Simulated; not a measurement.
**F-AlN-H chair bilayer (AA) in a perpendicular field**

Aim: how the F-AlN-H chair bilayer (AA) screens a field along its normal, and what the field does to its bands. A positive field points along +c.

Program: an electronic-structure code. Level of theory: plane-wave DFT, PBE-D3(BJ), built-in PAW, in the first sound run; inputs show where later runs differ. Results are calculated unless marked as measured.

**1. Set-up**

The cell holds 8 atoms: 2 H, 2 N, 2 Al and 2 F. Its edges and angles: a = 3.168 Å, b = 3.168 Å, c = 27.380 Å, α = 90.0°, β = 90.0°, γ = 120.0°. Regions: layer 1: F-AlN-H chair, 4 atoms (1 H, 1 N, 1 Al and 1 F); layer 2: F-AlN-H chair, 4 atoms (1 H, 1 N, 1 Al and 1 F). Vacuum lies along c.

**2. Relaxing the slab**

The starting cell is a guess, so the in-plane lattice and the atoms are relaxed first, with the slab cut off from its images along the normal. The program lengthens the vector along the normal by itself, so c and the volume that it reports differ from the typed ones.

input.yaml

```yaml
crystal:
  lattice:
    - [3.168, 0.0, 0.0]
    - [-1.584, 2.7435684792, 0.0]
    - [0.0, 0.0, 27.38]
  atoms:
    - { symbol: H, position: [0.6666666667, 0.3333333333, 0.3287070855] }
    - { symbol: "N", position: [0.6666666667, 0.3333333333, 0.3659605551] }
    - { symbol: Al, position: [0.3333333333, 0.6666666667, 0.3893352812] }
    - { symbol: F, position: [0.3333333333, 0.6666666667, 0.4543462381] }
    - { symbol: H, position: [0.6666666667, 0.3333333333, 0.5456537619] }
    - { symbol: "N", position: [0.6666666667, 0.3333333333, 0.5829072316] }
    - { symbol: Al, position: [0.3333333333, 0.6666666667, 0.6062819576] }
    - { symbol: F, position: [0.3333333333, 0.6666666667, 0.6712929145] }
  periodic: [true, true, false]
kpoints:
  mp_grid: { grid: [12, 12, 1] }
hamiltonian:
  xc: pbe
  dispersion: d3bj
scf:
  occupations: { method: fermi_dirac, width: 0.05 }
  convergence: { dr2_threshold: 1.0e-09 }
relax:
  f_tol: 0.004
  max_steps: 90
  cell: {}
output:
  write_potential: true
  write_density: true
  volumetric_format: npy
```

Command:

```
$ dft run input.yaml --threads 2 --pin off --max-ram 3072MiB --backend cpu --events-out ev --progress --plain --runs-dir out
```

Numbers of over 12 decimals in the logs are rounded to 6 here.

The program printed:

```text
Warning: crystal.periodic: the lattice vector that does not repeat stood 0.000° off the slab's normal, 27.380 Å along it as the deck builds it. The run solves the slab on a vector along the normal, 42.560 Å long, with every atom where it was (on the deck's vector they left 18.00 Å outside them, and the widest stretch free of ions among them is 2.50 Å). A fractional position that the run reports is one of the run's ce [...]
Warning: relax.cell: scf.convergence.dr2_threshold = 1e-9 eV is looser than the 2.13001392008e-10 eV advised for a relaxation that steers and ends on the stress (1e-10 eV for each atom of the cell: 8, times the square of relax.cell.stress_2d_tol = 0.05 N/m over 19.4 Å (the atoms' height at the walk's start and 5 Å past either face), 2.580e-2 GPa, over a crystal's default 0.05). What an SCF threshold leaves in a stress goes as its square root, and in the free energy as the threshold itself, and one threshold admits the most on a small cell: [figures from the program's tests cut] Set scf.convergence.dr2_threshold to 2.13001392008e-10 eV or tighter. [rest of the remark cut]
crystal.periodic: the lattice vector that does not repeat stood 0.000° off the slab's normal, 27.380 Å along it as the deck builds it. The run solves the slab on a vector along the normal, 42.560 Å long, with every atom where it was (on the deck's vector they left 18.00 Å outside them, and the widest stretch free of ions among them is 2.50 Å). A fractional position that the run reports is one of the run's cell, which [...]
Engine: dft, x86_64-unknown-linux-gnu
Pseudopotentials: kind: paw
Pseudopotential: H, paw, valence charge 1, recommended cutoff 420 eV (normal), H.paw
Pseudopotential: N, paw, valence charge 5, recommended cutoff 420 eV (normal), N.paw
Pseudopotential: Al, paw, valence charge 3, recommended cutoff 420 eV (normal), Al.paw
Pseudopotential: F, paw, valence charge 7, recommended cutoff 420 eV (normal), F.paw
Functional definition: PBE
  parameter kappa = 0.804
  parameter beta = 0.066725
  exchange = pbe_x(kappa = kappa, mu = beta*pi^2/3)
  correlation = pbe_c(beta = beta)
Crystal: 8 atoms, lattice volume = 369.916 Å³
Basis set: ecut = 420 eV, 7187 PW (Γ), exchange–correlation on 48×48×576 points (8 copies of the dense FFT grid, shifted against one another)
Bands: 24, of which v1, the nominal top of the filled ones, is band 16 counted from 1 (15 counted from 0)
Symmetry: 6 space group operations
Space group: P3m1 (ITA 156), of the structure as read, at distance tolerance 7.2e-5 Å
k-points: 19 of 144 (time reversal used)
Non-local potential: H, projectors of the file, l = 0: 2, l = 1: 1
Non-local potential: N, projectors of the file, l = 0: 2, l = 1: 2, l = 2: 1
Non-local potential: Al, projectors of the file, l = 0: 2, l = 1: 2, l = 2: 1
Non-local potential: F, projectors of the file, l = 0: 2, l = 1: 2, l = 2: 1
PAW form: soft (Blöchl's): semilocal exchange-correlation on the pseudo side does not see the compensation charge
PAW one-centre angular grid: H, 110 points (default); XC on 64 Gauss nodes
PAW one-centre angular grid: N, 110 points (default); XC on 64 Gauss nodes
PAW one-centre angular grid: Al, 110 points (default); XC on 64 Gauss nodes
PAW one-centre angular grid: F, 110 points (default); XC on 64 Gauss nodes
Initial density: superposition of atomic densities (neutral atoms: chi_scale 0, normalization atom), corrected by the library's trained network
Initial wavefunctions: pseudopotential atomic-orbital guess
Functional: x = pbe(κ = 0.804, μ = 0.219515), c = pbe(β = 0.066725)
SCF iter   1: F=—  HF=-3498.932979 eV  |F-HF|=—  |Δ(HF+E_count)|=         —  Δρ=3.13e-3  dr2=8.56e-1  ethr=1.77e-3  ⟨swp⟩=12.9  Hψ=3797  notcnv=0  defer=15
preconditioner: auto → Resta (q_TF=auto, 1.814 Å⁻¹)  ε∞=1.8  [insulator: Δε(μ)=0.743 eV  Ē_g=11.922 eV  σ=0.050 eV  W_gap=1.00  n_scr=24 (ndim 8)  ℏωp=10.6 eV  f_vac=0.721  D(μ)=0.00/eV (n_scr^D=0)  ε∞_Penn≈1.8  vacuum switching on, ρ_ref=1.0e-2 e/Å³]
SCF iter   2: F=—  HF=-3503.821934 eV  |F-HF|=—  |Δ(HF+E_count)|=    4.89e0  Δρ=1.23e-1  dr2=9.79e2  ethr=1.77e-3  ⟨swp⟩=3.6  Hψ=980  notcnv=0  defer=38  recentre
preconditioner: auto → LDOS  [metal: Δε(μ)=0.033 eV  Ē_g=9.029 eV  σ=0.050 eV  W_gap=0.16  n_scr=24 (ndim 8)  ℏωp=10.2 eV  f_vac=0.724  D(μ)=4.13/eV (n_scr^D=18)  β→1.0]
SCF iter   3: F=—  HF=-3498.918276 eV  |F-HF|=—  |Δ(HF+E_count)|=    4.90e0  Δρ=2.95e-3  dr2=8.47e-1  ethr=1.77e-3  ⟨swp⟩=4.1  Hψ=1076  notcnv=0  defer=12
SCF iter   4: F=—  HF=-3498.887364 eV  |F-HF|=—  |Δ(HF+E_count)|=   3.09e-2  Δρ=2.73e-3  dr2=7.57e-1  ethr=1.77e-3  ⟨swp⟩=2.0  Hψ=698  notcnv=0  defer=24
SCF iter   5: F=—  HF=-3498.843338 eV  |F-HF|=—  |Δ(HF+E_count)|=   4.40e-2  Δρ=1.76e-3  dr2=3.23e-1  ethr=1.77e-3  ⟨swp⟩=2.4  Hψ=676  notcnv=0  defer=33
SCF iter   6: F=—  HF=-3498.851740 eV  |F-HF|=—  |Δ(HF+E_count)|=   8.40e-3  Δρ=5.94e-3  dr2=1.69e0  ethr=1.01e-3  ⟨swp⟩=3.3  Hψ=764  notcnv=0  defer=43  recentre
SCF iter   7: F=—  HF=-3498.835991 eV  |F-HF|=—  |Δ(HF+E_count)|=   1.57e-2  Δρ=3.34e-3  dr2=4.73e-1  ethr=1.01e-3  ⟨swp⟩=2.1  Hψ=677  notcnv=0  defer=44
SCF iter   8: F=—  HF=-3498.833805 eV  |F-HF|=—  |Δ(HF+E_count)|=   2.19e-3  Δρ=2.69e-3  dr2=3.21e-1  ethr=1.01e-3  ⟨swp⟩=2.0  Hψ=493  notcnv=0  defer=44
SCF iter   9: F=—  HF=-3498.831855 eV  |F-HF|=—  |Δ(HF+E_count)|=   1.95e-3  Δρ=1.83e-3  dr2=1.58e-1  ethr=1.00e-3  ⟨swp⟩=2.4  Hψ=497  notcnv=0  defer=44
SCF iter  10: F=—  HF=-3498.836712 eV  |F-HF|=—  |Δ(HF+E_count)|=   4.86e-3  Δρ=3.02e-3  dr2=5.05e-1  ethr=4.95e-4  ⟨swp⟩=2.1  Hψ=664  notcnv=0  defer=46  recentre
SCF iter  11: F=—  HF=-3498.839505 eV  |F-HF|=—  |Δ(HF+E_count)|=   2.79e-3  Δρ=3.60e-3  dr2=7.29e-1  ethr=4.95e-4  ⟨swp⟩=1.8  Hψ=479  notcnv=0  defer=46
SCF iter  12: F=—  HF=-3498.835709 eV  |F-HF|=—  |Δ(HF+E_count)|=   3.80e-3  Δρ=2.82e-3  dr2=4.14e-1  ethr=4.95e-4  ⟨swp⟩=1.7  Hψ=445  notcnv=0  defer=46
SCF iter  13: F=—  HF=-3498.830098 eV  |F-HF|=—  |Δ(HF+E_count)|=   5.61e-3  Δρ=1.18e-3  dr2=5.12e-2  ethr=4.95e-4  ⟨swp⟩=1.8  Hψ=466  notcnv=0  defer=46
SCF iter  14: F=—  HF=-3498.828782 eV  |F-HF|=—  |Δ(HF+E_count)|=   1.32e-3  Δρ=5.97e-4  dr2=1.47e-2  ethr=1.60e-4  ⟨swp⟩=2.3  Hψ=707  notcnv=0  defer=40
SCF iter  15: F=—  HF=-3498.828444 eV  |F-HF|=—  |Δ(HF+E_count)|=   3.37e-4  Δρ=2.62e-4  dr2=2.25e-3  ethr=4.59e-5  ⟨swp⟩=1.9  Hψ=497  notcnv=0  defer=40
SCF iter  16: F=—  HF=-3498.828393 eV  |F-HF|=—  |Δ(HF+E_count)|=   5.11e-5  Δρ=5.44e-5  dr2=1.54e-5  ethr=7.02e-6  ⟨swp⟩=1.1  Hψ=426  notcnv=0  defer=40
[...]
relax step   5: F+E_penalty+E_count = -3499.28596401 eV  Δ(F+E_penalty+E_count) = -1.983e-3 eV  max|allowed force component| = 7.024e-2 eV/Å  Δτ_max = 0.0935 Å  P = -0.047 N/m  Ω = 365.174 Å³  energy of the carried Pulay correction = +4.346e-3 eV  fix = [c, alpha, beta]  reactions: c -0.000 N/m  (14 SCF iters, accepted)
relax step   6: F+E_penalty+E_count = -3499.28716352 eV  Δ(F+E_penalty+E_count) = -1.200e-3 eV  max|allowed force component| = 2.163e-2 eV/Å  Δτ_max = 0.0332 Å  P = +0.006 N/m  Ω = 365.025 Å³  energy of the carried Pulay correction = +4.484e-3 eV  fix = [c, alpha, beta]  reactions: c +0.000 N/m  (11 SCF iters, accepted)
relax step   7: F+E_penalty+E_count = -3499.28719611 eV  Δ(F+E_penalty+E_count) = -3.259e-5 eV  max|allowed force component| = 3.650e-3 eV/Å  Δτ_max = 0.0045 Å  P = +0.003 N/m  Ω = 365.032 Å³  energy of the carried Pulay correction = +4.478e-3 eV  fix = [c, alpha, beta]  reactions: c +0.000 N/m  (10 SCF iters, accepted)
relax step   8: F+E_penalty+E_count = -3499.28323932 eV  Δ(F+E_penalty+E_count) = +3.957e-3 eV  max|allowed force component| = 3.875e-3 eV/Å  Δτ_max = 0.0000 Å  P = -0.121 N/m  Ω = 365.032 Å³  fix = [c, alpha, beta]  reactions: c -0.000 N/m  stress off target by 1.21e-1 N/m on what of the cell is left free  SCF on the basis re-selected at this cell (its energy is not comparable with the rows above)  (8 SCF iters)
relax step   9: F+E_penalty+E_count = -3499.28347377 eV  Δ(F+E_penalty+E_count) = -2.344e-4 eV  max|allowed force component| = 4.390e-3 eV/Å  Δτ_max = 0.0024 Å  P = -0.046 N/m  Ω = 364.804 Å³  energy of the carried Pulay correction = +2.035e-4 eV  fix = [c, alpha, beta]  reactions: c -0.000 N/m  (9 SCF iters, accepted)
relax step  10: F+E_penalty+E_count = -3499.28358494 eV  Δ(F+E_penalty+E_count) = -1.112e-4 eV  max|allowed force component| = 6.636e-4 eV/Å  Δτ_max = 0.0002 Å  P = -0.003 N/m  Ω = 364.684 Å³  energy of the carried Pulay correction = +3.102e-4 eV  fix = [c, alpha, beta]  reactions: c -0.000 N/m  (8 SCF iters, accepted)
iter 1 solved again at ethr=3.31e-7 eV; its pass at ethr=3.10e-3 eV (dr2=1.06e-4 eV) is discarded
SCF iter   1: F=—  HF=-3499.282513 eV  |F-HF|=—  |Δ(HF+E_count)|=         —  Δρ=1.17e-5  dr2=1.93e-7  ethr=3.31e-7  ⟨swp⟩=5.5  Hψ=6187  notcnv=0
preconditioner: auto → LDOS  [insulator: Δε(μ)=0.278 eV  Ē_g=11.896 eV  σ=0.050 eV  W_gap=0.60  n_scr=24 (ndim 8)  ℏωp=10.7 eV  f_vac=0.738  D(μ)=1.54/eV (n_scr^D=10)  ε∞_Penn≈1.8  β→1.0]
SCF iter   2: F=—  HF=-3499.283228 eV  |F-HF|=—  |Δ(HF+E_count)|=   7.15e-4  Δρ=1.62e-5  dr2=6.07e-7  ethr=6.04e-10  ⟨swp⟩=4.5  Hψ=1323  notcnv=0
SCF iter   3: F=—  HF=-3499.283228 eV  |F-HF|=—  |Δ(HF+E_count)|=   6.08e-9  Δρ=5.87e-6  dr2=5.19e-8  ethr=6.04e-10  ⟨swp⟩=2.0  Hψ=762  notcnv=0
SCF iter   4: F=—  HF=-3499.283228 eV  |F-HF|=—  |Δ(HF+E_count)|=   8.98e-9  Δρ=4.15e-6  dr2=3.11e-8  ethr=1.62e-10  ⟨swp⟩=3.2  Hψ=768  notcnv=0
SCF iter   5: F=—  HF=-3499.283228 eV  |F-HF|=—  |Δ(HF+E_count)|=   1.96e-9  Δρ=6.81e-7  dr2=1.37e-9  ethr=9.71e-11  ⟨swp⟩=2.3  Hψ=709  notcnv=0
SCF iter   6: F=-3499.283228 eV  HF=-3499.283228 eV  |F-HF|=1.59e-9  |Δ(HF+E_count)|=  1.11e-10  Δρ=1.91e-7  dr2=1.80e-10  ethr=3.13e-12  ⟨swp⟩=16.8  Hψ=3976  notcnv=0
SCF 11 converged in 6 iterations: F = -3499.283228 eV  dr2 = 1.80e-10
relax step  11: F+E_penalty+E_count = -3499.28322812 eV  Δ(F+E_penalty+E_count) = +3.568e-4 eV  max|allowed force component| = 6.415e-4 eV/Å  Δτ_max = 0.0000 Å  P = -0.007 N/m  Ω = 364.684 Å³  fix = [c, alpha, beta]  reactions: c -0.000 N/m  stress off target by 7.19e-3 N/m on what of the cell is left free  SCF on the basis re-selected at this cell (its energy is not comparable with the rows above)  (6 SCF iters)
basis re-selected at this cell: Δ(F+E_penalty+E_count) = +3.568e-4 eV, ΔP = -0.004 N/m vs the last step (what re-selecting the basis moved, of the pressure what is left beyond the Pulay correction that the steps carried, after the strain that the cell walked since its last selection, with what the two solves' SCF thresholds leave and, on support functions, any second-order correction that the steps lacked; it is no m [...]
WARN: The output density's exchange-correlation potential varies sharply where the density is thin. Do not read a vacuum level from v_tot or v_xc, or from such a field of the output density. On a cell that repeats whose density bears no net charge and no dipole along the vacuum's axis use v_es (v_loc + v_h of the components); under efield.dipole_correction with no amplitude use v_es + v_field, which holds any externa [...]
SCF converged after 6 iterations
Free energy (F): -3499.283228 eV
Harris-Foulkes:  -3499.283228 eV  (|F-HF|=1.59e-9)
Internal energy: -3499.269869 eV  (E = F + TS)
E sigma→0 (E₀):  -3499.276549 eV
Entropy (-TS):   -0.013359 eV (-1.670 meV/atom)
Fermi energy:    -6.710146 eV
--- Per-component energies (eV) ---
  E_band       = -467.231758
  E_kinetic    = 757.068348
  E_local      = -81431.208845  (includes V_loc(G=0)·N_el)
  E_nonlocal   = 260.879997
  E_hartree    = 40283.268259
  E_xc         = -378.806697
  E_vxc        = -440.201888  (∫ρ·V_xc dr)
  E_paw        = -1592.691325  (= ΣΔE_a)
  E_vpaw       = -180.308667  (= ΣTr[D̂ρ^β])
  E_aug_tail   = 0.001764  (compensation charges beyond the density's cutoff)
  E_ewald      = 38602.973299
  E_disp       = -0.754667  (pairwise vdW)
  E_smearing   = -0.013359  (= −TS)
  E_closure    = -0.000000  (closes the sum)
  Σ components = -3499.283228   (vs F -3499.283228, Δ=0.00e0)
--- Forces (eV/Å), atoms counted from 1 ---
  atom   1  H     -0.00000000    -0.00000000    -0.00003405
  atom   2  N      0.00000000     0.00000000     0.00019256
  atom   3  Al     0.00000000    -0.00000000     0.00004329
  atom   4  F      0.00000000     0.00000000     0.00000447
  atom   5  H     -0.00000000    -0.00000000     0.00020526
  atom   6  N      0.00000000     0.00000000     0.00048888
  atom   7  Al     0.00000000    -0.00000000    -0.00057367
  atom   8  F      0.00000000     0.00000000     0.00021564
  max |Σ_I F_I| component: 5.42e-4 eV/Å
--- 2D stress c σ (N/m, compression-positive) ---
       -0.007191       0.000000      -0.000000
       -0.000000      -0.007191      -0.000000
       -0.000000      -0.000000      -0.000000
  P = ½ c Tr σ = -0.0072 N/m
--- Band table (eV; the first three rows and the last of 19) ---
  k-point 0: bands = [... 12 lower, -7.0793, -7.0793, -6.9723, -6.7313, -6.7313, -5.1246, -4.3634, -3.5755, ... 4 higher]
  k-point 1: bands = [... 12 lower, -7.3231, -7.1415, -6.9079, -6.7771, -6.7461, -4.9239, -4.1795, -3.4121, ... 4 higher]
  k-point 2: bands = [... 12 lower, -7.9523, -7.3034, -7.1699, -6.7880, -6.3101, -4.4209, -3.6900, -3.0358, ... 4 higher]
  k-point 18: bands = [... 12 lower, -9.8754, -8.1940, -7.6111, -7.5396, -2.3528, -1.9765, -1.7963, -0.8117, ... 4 higher]
  the weakly bound empty levels are not read free of the cell's end (no_gap_told)
--- Relaxed structure (9 steps of the walk, 9 accepted, 2 SCFs on fresh bases) ---
  F+E_penalty+E_count = -3499.28322812 eV   max|allowed force component| = 6.415e-4 eV/Å   (the final SCF, on the basis selected at the relaxed cell)
  cell:  # Å, volume = 364.6840 Å³
    - [3.145518, 0.0, 0]
    - [-1.572759, 2.724099, 0]
    - [0, 0, 42.55999999604]
  atoms:
    - { symbol: H, position: [0.666667, 0.333333, 0.221364] }
    - { symbol: N, position: [0.666667, 0.333333, 0.245571] }
    - { symbol: Al, position: [0.333333, 0.666667, 0.260200] }
    - { symbol: F, position: [0.333333, 0.666667, 0.299045] }
    - { symbol: H, position: [0.666667, 0.333333, 0.342607] }
    - { symbol: N, position: [0.666667, 0.333333, 0.366729] }
    - { symbol: Al, position: [0.333333, 0.666667, 0.381690] }
    - { symbol: F, position: [0.333333, 0.666667, 0.420386] }
```

Wall time 2.6 min (2 threads of AMD EPYC 7R43, shared host); peak memory 0.61 GiB.

Step by step:

| step | energy less that of the first step (eV) | largest force component (eV/Å) | volume (Å³) |
| --- | --- | --- | --- |
| 1 | 0.0000 | 2.6564 | 369.92 |
| 2 | -0.2913 | 1.7182 | 368.44 |
| 3 | -0.4353 | 0.7542 | 364.21 |
| 4 | -0.4560 | 0.1507 | 364.78 |
| 5 | -0.4580 | 0.0702 | 365.17 |
| 6 | -0.4592 | 0.0216 | 365.03 |
| 7 | -0.4593 | 0.0037 | 365.03 |
| 8* | -0.4553 | 0.0039 | 365.03 |
| 9 | -0.4555 | 0.0044 | 364.80 |
| 10 | -0.4556 | 0.0007 | 364.68 |
| 11* | -0.4553 | 0.0006 | 364.68 |

Relaxation steps marked * repeat the geometry before them on a plane-wave basis chosen anew for their cell, so energy and pressure can jump there.

Forces are held to the 6 operations that the run works with; a distortion that breaks them can't arise in this run.

| cell as run | before | after | change |
| --- | --- | --- | --- |
| a (Å) | 3.168 | 3.146 | -0.7 % |
| b (Å) | 3.168 | 3.146 | -0.7 % |

The atoms that moved most (Å, along periodic axes as changes of fractional coordinates times the final cell, across vacuum about the mean position):

| atom | dx | dy | dz | length |
| --- | --- | --- | --- | --- |
| F8 | 0.000 | 0.000 | -0.488 | 0.488 |
| N2 | 0.000 | 0.000 | 0.432 | 0.432 |
| H1 | 0.000 | 0.000 | 0.421 | 0.421 |
| Al3 | 0.000 | 0.000 | 0.414 | 0.414 |
| H5 | 0.000 | 0.000 | -0.359 | 0.359 |
| Al7 | 0.000 | 0.000 | -0.355 | 0.355 |
| N6 | 0.000 | 0.000 | -0.352 | 0.352 |
| F4 | 0.000 | 0.000 | 0.287 | 0.287 |

Final coordinates:

```cif
data_structure
_symmetry_space_group_name_H-M 'P 1'
_symmetry_Int_Tables_number 1
_cell_length_a 3.1455
_cell_length_b 3.1455
_cell_length_c 42.5600
_cell_angle_alpha 90.000
_cell_angle_beta 90.000
_cell_angle_gamma 120.000
_cell_volume 364.68
loop_
_atom_site_label
_atom_site_type_symbol
_atom_site_fract_x
_atom_site_fract_y
_atom_site_fract_z
_atom_site_occupancy
H1 H 0.66667 0.33333 0.22136 1
N2 N 0.66667 0.33333 0.24557 1
Al3 Al 0.33333 0.66667 0.26020 1
F4 F 0.33333 0.66667 0.29905 1
H5 H 0.66667 0.33333 0.34261 1
N6 N 0.66667 0.33333 0.36673 1
Al7 Al 0.33333 0.66667 0.38169 1
F8 F 0.33333 0.66667 0.42039 1
```

Numbers from this step:

| Quantity | Value |
| --- | --- |
| energy at zero smearing | -3499.2765 eV |

The lattice constant a goes from 3.168 to 3.146 Å.

[end of part 1 of 4]

[Logs are printed without paths, hosts, clocks, repeated set-up lines and the standing remarks that a program may print on its own settings, such as how far it seeks lower states.]

[Hosts, paths, dates, database ids (printed as entryN), source tags and the programs' standing remarks are cut or masked in the printed files.]

[Maps of the electrostatic potential energy from the program leave out the sawtooth potential of an applied field or a dipole correction, so their vacuum need not be flat; planar profiles and work functions include it.]
